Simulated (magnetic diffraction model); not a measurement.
# Which magnetic order? HoCd6GaGe5

Space group P6mm (no. 183), a = 5.6830 Å, c = 8.8780 Å.

```
site  atom    x    y       z
  1a    Ho    0    0  0.9962
  3c    Cd  1/2  1/2  0.7432
  3c    Cd  1/2  1/2  0.2538
  1a    Ge    0    0  0.3345
  2b    Ge  2/3  1/3  0.5027
  2b    Ge  2/3  1/3  0.9977
  1a    Ga    0    0  0.6553
```

The compound is invented for this exercise: a known structure type with other elements, its cell scaled to their sizes and not relaxed.

Only Ho is taken to order (form factors of Ho3+); orders and moment sizes are assumed, and not adapted to the symmetry. Radiation: neutrons of λ = 2.36 Å (absorption by Cd left out), 3° to 85°; isotropic B of 0.55 Å² (Ho), 0.67 Å² (Cd), 0.61 Å² (Ge) and 0.7 Å² (Ga). The intensities are simulated: I ∝ L Σ (|F_N|² + |F_M⊥|²) for unpolarised neutrons, with F_M = 2.695 fm/μB × Σ f(s) S exp(2πi Q·r) exp(−B s²) at Q = H ± k (one set where k and −k are equivalent), only the part normal to Q counting and L = 1/(sin²θ cos θ). For collinear order S is the moment m, which repeats by lattice and centring translations R with the sign exp(−2πi k·R). Form factors are spin-only for 3d ions and dipole or tabulated for f ions, scattering lengths are Sears's of 1992, and absorption is left out. A label names one of the reflections at its angle. The strongest nuclear line in the range is 100, and lines under 0.2 are left out.

Above the ordering temperature:

```tsv
2θ (°)	index	I
27.75	(1 0 0)	0.7
30.83	(0 0 2)	0.7
41.95	(1 0 2)	2.8
47.00	(0 0 3)	9.0
49.07	(1 1 0)	77.3
55.45	(1 0 3)	28.9
57.31	(2 0 0)	36.1
59.09	(1 1 2)	100.0
64.23	(0 0 4)	27.4
66.50	(2 0 2)	84.3
70.30	(1 1 3)	20.4
71.35	(1 0 4)	29.7
77.17	(2 0 3)	24.2
78.74	(2 1 0)	0.2
84.85	(1 1 4)	14.7
```

Below it (cell unchanged):

| 2θ (°) | I |
| --- | --- |
| 7.62 | 118.2 |
| 23.00 | 12.6 |
| 27.75 | 0.7 |
| 28.81 | 25.4 |
| 30.83 | 0.7 |
| 36.34 | 20.4 |
| 38.81 | 4.2 |
| 41.95 | 2.8 |
| 47.00 | 9.0 |
| 48.38 | 12.9 |
| 49.07 | 77.3 |
| 49.74 | 7.5 |
| 54.86 | 7.0 |
| 55.45 | 1.9 |
| 55.45 | 28.9 |
| 57.31 | 36.1 |
| 57.91 | 5.4 |
| 59.09 | 100.0 |
| 62.57 | 5.1 |
| 63.11 | 7.8 |
| 64.23 | 27.4 |
| 64.26 | 5.8 |
| 66.50 | 84.3 |
| 70.30 | 20.4 |
| 71.35 | 29.7 |
| 71.38 | 4.4 |
| 73.47 | 1.0 |
| 77.16 | 4.4 |
| 77.17 | 24.2 |
| 78.74 | 0.2 |
| 79.26 | 5.4 |
| 80.24 | 4.8 |
| 83.35 | 5.2 |
| 83.84 | 3.5 |
| 84.85 | 14.7 |

**Question.** Find the propagation vector, then choose among these models:
A. collinear moments along [120], 6.1 μB on Ho
B. collinear moments along [001], 6.1 μB on Ho
C. collinear moments along [100], 6.1 μB on Ho

The new lines index as (0 0 1/2) at 7.62°, (0 0 3/2) at 23.00°, (1 0 1/2) at 28.81° and (1 0 3/2) at 36.34°, that is as H ± k with k = (0 0 1/2). Half indices mean that the moments reverse under translations with k·R a half-integer, and the magnetic cell has twice the primitive volume.

Magnetic intensity, observed (below minus above) and for each model:

| 2θ (°) | index | observed | A | B | C |
| --- | --- | --- | --- | --- | --- |
| 7.62 | (0 0 1/2) | 118.2 | 118.2 | <0.2 | 118.2 |
| 23.00 | (0 0 3/2) | 12.6 | 12.6 | <0.2 | 12.6 |
| 28.81 | (1 0 1/2) | 25.4 | 25.4 | 44.0 | 25.4 |
| 48.38 | (1 0 5/2) | 12.9 | 12.9 | 5.3 | 12.9 |
| 49.74 | (1 1 1/2) | 7.5 | 7.5 | 14.3 | 7.5 |
| 57.91 | (2 0 1/2) | 5.4 | 5.4 | 10.3 | 5.4 |
| 63.11 | (1 0 7/2) | 7.8 | 7.8 | 1.8 | 7.8 |
| 79.26 | (2 1 1/2) | 5.4 | 5.4 | 10.5 | 5.4 |

Models A and C match alike on every line, so these data can't choose among them (such ties are often domains of one structure): a powder sees only the angle between collinear moments and the unique axis of a uniaxial spin configuration, and no direction at all where the configuration is cubic.

The structure used: k = (0 0 1/2), collinear moments along [100], 6.1 μB on Ho.

[Logs are printed without paths, hosts, clocks, repeated set-up lines and the standing remarks that a program may print on its own settings, such as how far it seeks lower states.]
